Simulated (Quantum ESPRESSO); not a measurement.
# From contact to tunnelling: vacuum gaps between two Nb(110) faces, part 2 of 5

Wanted: T at the Fermi level along a series, and its decay constant, for vacuum gaps between two Nb(110) faces.

Quantum ESPRESSO 7.5; plane-wave DFT, PBE, PseudoDojo norm-conserving pseudopotentials.

So far. Step 2 (Self-consistent run, 3 Å): The run needed 16 iterations to bring the estimated error under 1e-07 Ry; the largest force on any atom, held or free, is 1.01 eV/Å.

**3. The open system, 3 Å**

Level of this step: transmission by pwcond, lead and junction from one cell; plane-wave DFT, PBE, PseudoDojo norm-conserving pseudopotentials (Quantum ESPRESSO).

prefixt takes both regions from one run: the lead from 0 to bdl, the scattering region from bdl to bds (units of alat). ikind = 1 puts the same lead on both sides. The program's T_tot counts both spins in a run without spin; the tables below give T per spin.

Input file j0.cond.in:

```
&inputcond
  outdir = './out'
  prefixt = 'j0.scf'
  tran_file = 'j0.cond.dat'
  bdl = 1.4142135633
  bds = 11.5102161747
  ikind = 1
  ewind = 4.0
  epsproj = 1e-05
  nz1 = 7
  energy0 = 0.4
  denergy = -0.4
/
73
  0.00000000 0.00000000 0.00390625
  0.00000000 0.06250000 0.00781250
  0.00000000 0.12500000 0.00781250
  0.00000000 0.18750000 0.00781250
  0.00000000 0.25000000 0.00781250
  0.00000000 0.31250000 0.00781250
  0.00000000 0.37500000 0.00781250
  0.00000000 0.43750000 0.00781250
  0.00000000 0.50000000 0.00390625
  0.06250000 0.00000000 0.01562500
  0.06250000 0.12500000 0.01562500
  0.06250000 0.18750000 0.01562500
  0.06250000 0.25000000 0.01562500
  0.06250000 0.31250000 0.01562500
  0.06250000 0.37500000 0.01562500
  0.06250000 0.43750000 0.01562500
  0.06250000 0.50000000 0.01562500
  0.12500000 0.00000000 0.01562500
  0.12500000 0.06250000 0.00781250
  0.12500000 0.18750000 0.01562500
  0.12500000 0.25000000 0.01562500
  0.12500000 0.31250000 0.01562500
  0.12500000 0.37500000 0.01562500
  0.12500000 0.43750000 0.01562500
  0.12500000 0.50000000 0.01562500
  0.12500000 0.56250000 0.00781250
  0.18750000 0.00000000 0.01562500
  0.18750000 0.06250000 0.01562500
  0.18750000 0.25000000 0.01562500
  0.18750000 0.31250000 0.01562500
  0.18750000 0.37500000 0.01562500
  0.18750000 0.43750000 0.01562500
  0.18750000 0.50000000 0.01562500
  0.18750000 0.56250000 0.01562500
  0.25000000 0.00000000 0.01562500
  0.25000000 0.06250000 0.01562500
  0.25000000 0.12500000 0.00781250
  0.25000000 0.31250000 0.01562500
  0.25000000 0.37500000 0.01562500
  0.25000000 0.43750000 0.01562500
  0.25000000 0.50000000 0.01562500
  0.25000000 0.56250000 0.01562500
  0.25000000 0.62500000 0.00781250
  0.31250000 0.00000000 0.01562500
  0.31250000 0.06250000 0.01562500
  0.31250000 0.12500000 0.01562500
  0.31250000 0.37500000 0.01562500
  0.31250000 0.43750000 0.01562500
  0.31250000 0.50000000 0.01562500
  0.31250000 0.56250000 0.01562500
  0.31250000 0.62500000 0.01562500
  0.37500000 0.00000000 0.01562500
  0.37500000 0.06250000 0.01562500
  0.37500000 0.12500000 0.01562500
  0.37500000 0.18750000 0.00781250
  0.37500000 0.43750000 0.01562500
  0.37500000 0.50000000 0.01562500
  0.37500000 0.56250000 0.01562500
  0.37500000 0.62500000 0.01562500
  0.37500000 0.68750000 0.00781250
  0.43750000 0.00000000 0.01562500
  0.43750000 0.06250000 0.01562500
  0.43750000 0.12500000 0.01562500
  0.43750000 0.18750000 0.01562500
  0.43750000 0.50000000 0.01562500
  0.43750000 0.56250000 0.01562500
  0.43750000 0.62500000 0.01562500
  0.43750000 0.68750000 0.01562500
  0.50000000 0.00000000 0.00781250
  0.50000000 0.06250000 0.01562500
  0.50000000 0.12500000 0.01562500
  0.50000000 0.18750000 0.01562500
  0.50000000 0.25000000 0.00781250
3
```

The run is started by

```sh
> OMP_NUM_THREADS=1 mpirun -n 8 pwcond.x -in j0.cond.in > j0.cond.out
```

What it wrote:

```text
[banner, memory and clock lines left out]
Program PWCOND v.7.5 starts

          URL

     ./out/j0.scf.save/

     IMPORTANT: XC functional enforced from input :
     Exchange-correlation= PBE
                           (   1   4   3   4   0   0   0)
     Any further DFT definition will be discarded
     Please, verify this is what you really want

     Reading collected, re-writing distributed wavefunctions

===== INPUT FILE containing all the regions =====

     GEOMETRY:

     lattice parameter (alat)  =       6.2739  a.u.
     the volume                =    2009.9226 (a.u.)^3
     the cross section         =      27.8329 (a.u.)^2
     l of the unit cell        =      11.5102 (alat)
     number of atoms/cell      =           16
     number of atomic types    =            1

     crystal axes: (cart. coord. in units of alat)
               a(1) = (  1.0000  0.0000  0.0000 )
               a(2) = (  0.5000  0.7071  0.0000 )
               a(3) = (  0.0000  0.0000 11.5102 )

   Cartesian axes

     site n.     atom                  positions (alat units)
          1        Nb     tau(  1)=(  0.0000  0.0000 11.5102  )
          2        Nb     tau(  2)=(  0.5000  0.0000  0.7071  )
          3        Nb     tau(  3)=(  0.0000  0.0000  1.4142  )
          4        Nb     tau(  4)=(  0.5000  0.0000  2.1213  )
          5        Nb     tau(  5)=(  0.0000  0.0000  2.8284  )
          6        Nb     tau(  6)=(  0.5000  0.0000  3.5355  )
          7        Nb     tau(  7)=(  0.0000  0.0000  4.2426  )
          8        Nb     tau(  8)=(  0.5000  0.0000  4.9497  )
          9        Nb     tau(  9)=(  0.0000  0.0000  5.8534  )
         10        Nb     tau( 10)=(  0.5000  0.0000  6.5605  )
         11        Nb     tau( 11)=(  0.0000  0.0000  7.2676  )
         12        Nb     tau( 12)=(  0.5000  0.0000  7.9747  )
         13        Nb     tau( 13)=(  0.0000  0.0000  8.6818  )
         14        Nb     tau( 14)=(  0.5000  0.0000  9.3889  )
         15        Nb     tau( 15)=(  0.0000  0.0000 10.0960  )
         16        Nb     tau( 16)=(  0.5000  0.0000 10.8031  )

     nr1s                      =           36
     nr2s                      =           30
     nr3s                      =          400
     nr1sx                     =           36
     nr2sx                     =           30
     nr3sx                     =          400
     nr1                       =           36
     nr2                       =           30
     nr3                       =          400
     nr1x                      =           36
     nr2x                      =           30
     nr3x                      =          400

 _______________________________
  Radii of nonlocal spheres:

     type       ibeta     ang. mom.          radius (alat units)
       Nb         1         0                    0.2343
       Nb         2         0                    0.2391
       Nb         3         1                    0.2216
       Nb         4         1                    0.2247
       Nb         5         2                    0.2247
       Nb         6         2                    0.2247
----- General information -----

--- T calc. with identical leads (ikind=1) ---

     nrx                       =           36
     nry                       =           30
     nz1                       =            7

     energy0               =         4.0E-01
     denergy               =        -4.0E-01
     nenergy               =          3
     ecut2d                =         7.4E+01
     ewind                 =         4.0E+00
     epsproj               =         1.0E-05

     number of k_|| points=   73
                       cryst. coord.
        k(    1) = (   0.0000000   0.0000000), wk =   0.0039062
        k(    2) = (   0.0000000   0.0625000), wk =   0.0078125
        k(    3) = (   0.0000000   0.1250000), wk =   0.0078125
        k(    4) = (   0.0000000   0.1875000), wk =   0.0078125
        k(    5) = (   0.0000000   0.2500000), wk =   0.0078125
        k(    6) = (   0.0000000   0.3125000), wk =   0.0078125
        k(    7) = (   0.0000000   0.3750000), wk =   0.0078125
        k(    8) = (   0.0000000   0.4375000), wk =   0.0078125
        k(    9) = (   0.0000000   0.5000000), wk =   0.0039062
        k(   10) = (   0.0625000   0.0000000), wk =   0.0156250
        k(   11) = (   0.0625000   0.1250000), wk =   0.0156250
        k(   12) = (   0.0625000   0.1875000), wk =   0.0156250
        k(   13) = (   0.0625000   0.2500000), wk =   0.0156250
        k(   14) = (   0.0625000   0.3125000), wk =   0.0156250
        k(   15) = (   0.0625000   0.3750000), wk =   0.0156250
        k(   16) = (   0.0625000   0.4375000), wk =   0.0156250
        k(   17) = (   0.0625000   0.5000000), wk =   0.0156250
        k(   18) = (   0.1250000   0.0000000), wk =   0.0156250
        k(   19) = (   0.1250000   0.0625000), wk =   0.0078125
        k(   20) = (   0.1250000   0.1875000), wk =   0.0156250
        k(   21) = (   0.1250000   0.2500000), wk =   0.0156250
        k(   22) = (   0.1250000   0.3125000), wk =   0.0156250
        k(   23) = (   0.1250000   0.3750000), wk =   0.0156250
        k(   24) = (   0.1250000   0.4375000), wk =   0.0156250
        k(   25) = (   0.1250000   0.5000000), wk =   0.0156250
        k(   26) = (   0.1250000   0.5625000), wk =   0.0078125
        k(   27) = (   0.1875000   0.0000000), wk =   0.0156250
        k(   28) = (   0.1875000   0.0625000), wk =   0.0156250
        k(   29) = (   0.1875000   0.2500000), wk =   0.0156250
        k(   30) = (   0.1875000   0.3125000), wk =   0.0156250
        k(   31) = (   0.1875000   0.3750000), wk =   0.0156250
        k(   32) = (   0.1875000   0.4375000), wk =   0.0156250
        k(   33) = (   0.1875000   0.5000000), wk =   0.0156250
        k(   34) = (   0.1875000   0.5625000), wk =   0.0156250
        k(   35) = (   0.2500000   0.0000000), wk =   0.0156250
        k(   36) = (   0.2500000   0.0625000), wk =   0.0156250
        k(   37) = (   0.2500000   0.1250000), wk =   0.0078125
        k(   38) = (   0.2500000   0.3125000), wk =   0.0156250
        k(   39) = (   0.2500000   0.3750000), wk =   0.0156250
        k(   40) = (   0.2500000   0.4375000), wk =   0.0156250
        k(   41) = (   0.2500000   0.5000000), wk =   0.0156250
        k(   42) = (   0.2500000   0.5625000), wk =   0.0156250
        k(   43) = (   0.2500000   0.6250000), wk =   0.0078125
        k(   44) = (   0.3125000   0.0000000), wk =   0.0156250
        k(   45) = (   0.3125000   0.0625000), wk =   0.0156250
        k(   46) = (   0.3125000   0.1250000), wk =   0.0156250
        k(   47) = (   0.3125000   0.3750000), wk =   0.0156250
        k(   48) = (   0.3125000   0.4375000), wk =   0.0156250
[...]
236        1       2        0        1   taunew( 236)=(  0.5000  0.0000  9.3889)
      237        1       3        1        1   taunew( 237)=(  0.5000  0.0000  9.3889)
      238        1       3        1        2   taunew( 238)=(  0.5000  0.0000  9.3889)
      239        1       3        1        3   taunew( 239)=(  0.5000  0.0000  9.3889)
      240        1       4        1        1   taunew( 240)=(  0.5000  0.0000  9.3889)
      241        1       4        1        2   taunew( 241)=(  0.5000  0.0000  9.3889)
      242        1       4        1        3   taunew( 242)=(  0.5000  0.0000  9.3889)
      243        1       5        2        1   taunew( 243)=(  0.5000  0.0000  9.3889)
      244        1       5        2        2   taunew( 244)=(  0.5000  0.0000  9.3889)
      245        1       5        2        3   taunew( 245)=(  0.5000  0.0000  9.3889)
      246        1       5        2        4   taunew( 246)=(  0.5000  0.0000  9.3889)
      247        1       5        2        5   taunew( 247)=(  0.5000  0.0000  9.3889)
      248        1       6        2        1   taunew( 248)=(  0.5000  0.0000  9.3889)
      249        1       6        2        2   taunew( 249)=(  0.5000  0.0000  9.3889)
      250        1       6        2        3   taunew( 250)=(  0.5000  0.0000  9.3889)
      251        1       6        2        4   taunew( 251)=(  0.5000  0.0000  9.3889)
      252        1       6        2        5   taunew( 252)=(  0.5000  0.0000  9.3889)
      253        1       1        0        1   taunew( 253)=(  0.0000  0.0000 10.0960)
      254        1       2        0        1   taunew( 254)=(  0.0000  0.0000 10.0960)
      255        1       3        1        1   taunew( 255)=(  0.0000  0.0000 10.0960)
      256        1       3        1        2   taunew( 256)=(  0.0000  0.0000 10.0960)
      257        1       3        1        3   taunew( 257)=(  0.0000  0.0000 10.0960)
      258        1       4        1        1   taunew( 258)=(  0.0000  0.0000 10.0960)
      259        1       4        1        2   taunew( 259)=(  0.0000  0.0000 10.0960)
      260        1       4        1        3   taunew( 260)=(  0.0000  0.0000 10.0960)
      261        1       5        2        1   taunew( 261)=(  0.0000  0.0000 10.0960)
      262        1       5        2        2   taunew( 262)=(  0.0000  0.0000 10.0960)
      263        1       5        2        3   taunew( 263)=(  0.0000  0.0000 10.0960)
      264        1       5        2        4   taunew( 264)=(  0.0000  0.0000 10.0960)
      265        1       5        2        5   taunew( 265)=(  0.0000  0.0000 10.0960)
      266        1       6        2        1   taunew( 266)=(  0.0000  0.0000 10.0960)
      267        1       6        2        2   taunew( 267)=(  0.0000  0.0000 10.0960)
      268        1       6        2        3   taunew( 268)=(  0.0000  0.0000 10.0960)
      269        1       6        2        4   taunew( 269)=(  0.0000  0.0000 10.0960)
      270        1       6        2        5   taunew( 270)=(  0.0000  0.0000 10.0960)
 ngper, shell number =          169          38
 ngper, n2d =          169         169
---  E-Ef =    0.4000000  k =    0.0000000   0.0000000
---  ie =          1  ik =          1
 Nchannels of the left tip =            2
 Right moving states:
   k1(2pi/a)   k2(2pi/a)   E-Ef (eV)
   0.0568418   0.0000000   0.4000000
  -0.3308863  -0.0000000   0.4000000
 Left moving states:
   k1(2pi/a)   k2(2pi/a)   E-Ef (eV)
  -0.0568418   0.0000000   0.4000000
   0.3308863  -0.0000000   0.4000000

 to transmit
 Band j to band i transmissions and reflections:
    j         i     |T_ij|^2    |R_ij|^2

    1 -->     1     0.01294     0.98706
    1 -->     2     0.00000     0.00000
   Total T_j, R_j =    0.01294  0.98706

    2 -->     1     0.00000     0.00000
    2 -->     2     0.73861     0.26139
   Total T_j, R_j =    0.73861  0.26139

E-Ef(ev), T(x2 spins) =    0.4000000   1.5030985
---  E-Ef =    0.0000000  k =    0.0000000   0.0000000
---  ie =          2  ik =          1
 Nchannels of the left tip =            3
 Right moving states:
   k1(2pi/a)   k2(2pi/a)   E-Ef (eV)
  -0.2517882  -0.0000000   0.0000000
  -0.3967363  -0.0000000   0.0000000
  -0.4257546  -0.0000000   0.0000000
 Left moving states:
   k1(2pi/a)   k2(2pi/a)   E-Ef (eV)
   0.2517882  -0.0000000   0.0000000
   0.3967363  -0.0000000   0.0000000
   0.4257546  -0.0000000   0.0000000

 to transmit
 Band j to band i transmissions and reflections:
    j         i     |T_ij|^2    |R_ij|^2

    1 -->     1     0.08541     0.91459
    1 -->     2     0.00000     0.00000
    1 -->     3     0.00000     0.00000
   Total T_j, R_j =    0.08541  0.91459

    2 -->     1     0.00000     0.00000
    2 -->     2     0.02883     0.21964
    2 -->     3     0.11134     0.64019
   Total T_j, R_j =    0.14017  0.85983

    3 -->     1     0.00000     0.00000
    3 -->     2     0.11255     0.64019
    3 -->     3     0.12916     0.11811
   Total T_j, R_j =    0.24171  0.75829

E-Ef(ev), T(x2 spins) =    0.0000000   0.9345757
---  E-Ef =   -0.4000000  k =    0.0000000   0.0000000
---  ie =          3  ik =          1
 Nchannels of the left tip =            1
 Right moving states:
   k1(2pi/a)   k2(2pi/a)   E-Ef (eV)
  -0.3884710  -0.0000000  -0.4000000
 Left moving states:
   k1(2pi/a)   k2(2pi/a)   E-Ef (eV)
   0.3884710  -0.0000000  -0.4000000

 to transmit
 Band j to band i transmissions and reflections:
    j         i     |T_ij|^2    |R_ij|^2

    1 -->     1     0.16446     0.83554
   Total T_j, R_j =    0.16446  0.83554

E-Ef(ev), T(x2 spins) =   -0.4000000   0.3289117
 ngper, shell number =          167          90
 ngper, n2d =          167          85
[... further energies and points left out ...]
---  E-Ef =    0.4000000  k =    0.5000000   0.2500000
---  ie =          1  ik =         73
 Nchannels of the left tip =            1
 Right moving states:
   k1(2pi/a)   k2(2pi/a)   E-Ef (eV)
  -0.1638554  -0.0000000   0.4000000
 Left moving states:
   k1(2pi/a)   k2(2pi/a)   E-Ef (eV)
   0.1638554  -0.0000000   0.4000000

 to transmit
 Band j to band i transmissions and reflections:
    j         i     |T_ij|^2    |R_ij|^2

    1 -->     1     0.92675     0.07325
   Total T_j, R_j =    0.92675  0.07325

E-Ef(ev), T(x2 spins) =    0.4000000   1.8534914
---  E-Ef =    0.0000000  k =    0.5000000   0.2500000
---  ie =          2  ik =         73
 Nchannels of the left tip =            1
 Right moving states:
   k1(2pi/a)   k2(2pi/a)   E-Ef (eV)
  -0.2700120  -0.0000000   0.0000000
 Left moving states:
   k1(2pi/a)   k2(2pi/a)   E-Ef (eV)
   0.2700120  -0.0000000   0.0000000

 to transmit
 Band j to band i transmissions and reflections:
    j         i     |T_ij|^2    |R_ij|^2

    1 -->     1     0.99809     0.00191
   Total T_j, R_j =    0.99809  0.00191

E-Ef(ev), T(x2 spins) =    0.0000000   1.9961819
---  E-Ef =   -0.4000000  k =    0.5000000   0.2500000
---  ie =          3  ik =         73
 Nchannels of the left tip =            1
 Right moving states:
   k1(2pi/a)   k2(2pi/a)   E-Ef (eV)
   0.3873669   0.0000000  -0.4000000
 Left moving states:
   k1(2pi/a)   k2(2pi/a)   E-Ef (eV)
  -0.3873669   0.0000000  -0.4000000

 to transmit
 Band j to band i transmissions and reflections:
    j         i     |T_ij|^2    |R_ij|^2

    1 -->     1     0.80908     0.19092
   Total T_j, R_j =    0.80908  0.19092

E-Ef(ev), T(x2 spins) =   -0.4000000   1.6181662
   T_tot     0.40000      0.15124E+01
   T_tot     0.00000      0.20817E+01
   T_tot    -0.40000      0.16919E+01

Note: The following floating-point exceptions are signalling: IEEE_UNDERFLOW_FLAG
Note: The following floating-point exceptions are signalling: IEEE_UNDERFLOW_FLAG
Note: The following floating-point exceptions are signalling: IEEE_UNDERFLOW_FLAG
Note: The following floating-point exceptions are signalling: IEEE_UNDERFLOW_FLAG
Note: The following floating-point exceptions are signalling: IEEE_UNDERFLOW_FLAG
Note: The following floating-point exceptions are signalling: IEEE_UNDERFLOW_FLAG
Note: The following floating-point exceptions are signalling: IEEE_UNDERFLOW_FLAG
Note: The following floating-point exceptions are signalling: IEEE_UNDERFLOW_FLAG
```

Elapsed: 25 min, on 8 MPI ranks of Arm Neoverse N1, shared host; peak memory 0.94 GiB.

Numbers from this step:

| Quantity | Value |
| --- | --- |
| lead channels at the Fermi level, one spin | 1.941 |
| transmission at the Fermi level, one spin | 1.041 |
| conductance | 1.041 G₀ |

Per spin; mean over the k mesh across the current. Table of open channels, zone mean by energy, zero at the Fermi level:

| energy (eV) | open channels, zone mean |
| --- | --- |
| -0.400 | 1.77 |
| 0.000 | 1.94 |
| 0.400 | 1.09 |

Per spin; mean over the k mesh across the current. The transmission, zone mean by energy, zero at the Fermi level:

| energy (eV) | transmission, zone mean |
| --- | --- |
| -0.400 | 0.846 |
| 0.000 | 1.04 |
| 0.400 | 0.756 |

At 0.000 eV; k in fractions of b1, b2. Transmission by k point, the first 40 of 73 rows:

| k1 | k2 | weight | t | channels |
| --- | --- | --- | --- | --- |
| 0 | 0 | 0.003906 | 0.4673 | 3 |
| 0 | 0.0625 | 0.007812 | 0.5422 | 3 |
| 0 | 0.125 | 0.007812 | 0.6363 | 3 |
| 0 | 0.1875 | 0.007812 | 0.64 | 3 |
| 0 | 0.25 | 0.007812 | 0.1925 | 1 |
| 0 | 0.3125 | 0.007812 | 1.266 | 2 |
| 0 | 0.375 | 0.007812 | 1.298 | 2 |
| 0 | 0.4375 | 0.007812 | 1.196 | 2 |
| 0 | 0.5 | 0.003906 | 1.102 | 2 |
| 0.0625 | 0 | 0.01562 | 0.6855 | 3 |
| 0.0625 | 0.125 | 0.01562 | 0.7655 | 3 |
| 0.0625 | 0.1875 | 0.01562 | 0.2569 | 3 |
| 0.0625 | 0.25 | 0.01562 | 0.9413 | 2 |
| 0.0625 | 0.3125 | 0.01562 | 0.4175 | 1 |
| 0.0625 | 0.375 | 0.01562 | 1.243 | 2 |
| 0.0625 | 0.4375 | 0.01562 | 1.175 | 2 |
| 0.0625 | 0.5 | 0.01562 | 1.053 | 2 |
| 0.125 | 0 | 0.01562 | 0.8468 | 3 |
| 0.125 | 0.0625 | 0.007812 | 0.8435 | 3 |
| 0.125 | 0.1875 | 0.01562 | 0.6014 | 3 |
| 0.125 | 0.25 | 0.01562 | 0.5406 | 2 |
| 0.125 | 0.3125 | 0.01562 | 1.168 | 2 |
| 0.125 | 0.375 | 0.01562 | 0.5373 | 1 |
| 0.125 | 0.4375 | 0.01562 | 0.9224 | 2 |
| 0.125 | 0.5 | 0.01562 | 1.11 | 2 |
| 0.125 | 0.5625 | 0.007812 | 1.218 | 2 |
| 0.1875 | 0 | 0.01562 | 0.6146 | 3 |
| 0.1875 | 0.0625 | 0.01562 | 1.01 | 3 |
| 0.1875 | 0.25 | 0.01562 | 0 | 0 |
| 0.1875 | 0.3125 | 0.01562 | 0 | 0 |
| 0.1875 | 0.375 | 0.01562 | 0.4864 | 2 |
| 0.1875 | 0.4375 | 0.01562 | 0.2091 | 1 |
| 0.1875 | 0.5 | 0.01562 | 1.141 | 2 |
| 0.1875 | 0.5625 | 0.01562 | 1.517 | 2 |
| 0.25 | 0 | 0.01562 | 0 | 0 |
| 0.25 | 0.0625 | 0.01562 | 0.7897 | 3 |
| 0.25 | 0.125 | 0.007812 | 1.2 | 3 |
| 0.25 | 0.3125 | 0.01562 | 0 | 0 |
| 0.25 | 0.375 | 0.01562 | 0 | 0 |
| 0.25 | 0.4375 | 0.01562 | 0.4486 | 2 |

The run is unpolarised; a magnetic state was not tried, may lie lower and would change T.

(Part 2 of 5 ends here.)

[Logs are printed without paths, hosts, clocks, repeated set-up lines and the standing remarks that a program may print on its own settings, such as how far it seeks lower states.]

[Hosts, paths, dates, database ids (printed as entryN), source tags and the programs' standing remarks are cut or masked in the printed files.]

[Maps of the electrostatic potential energy from the unnamed code leave out the sawtooth potential of an applied field or a dipole correction, so their vacuum need not be flat; planar profiles and work functions include it.]
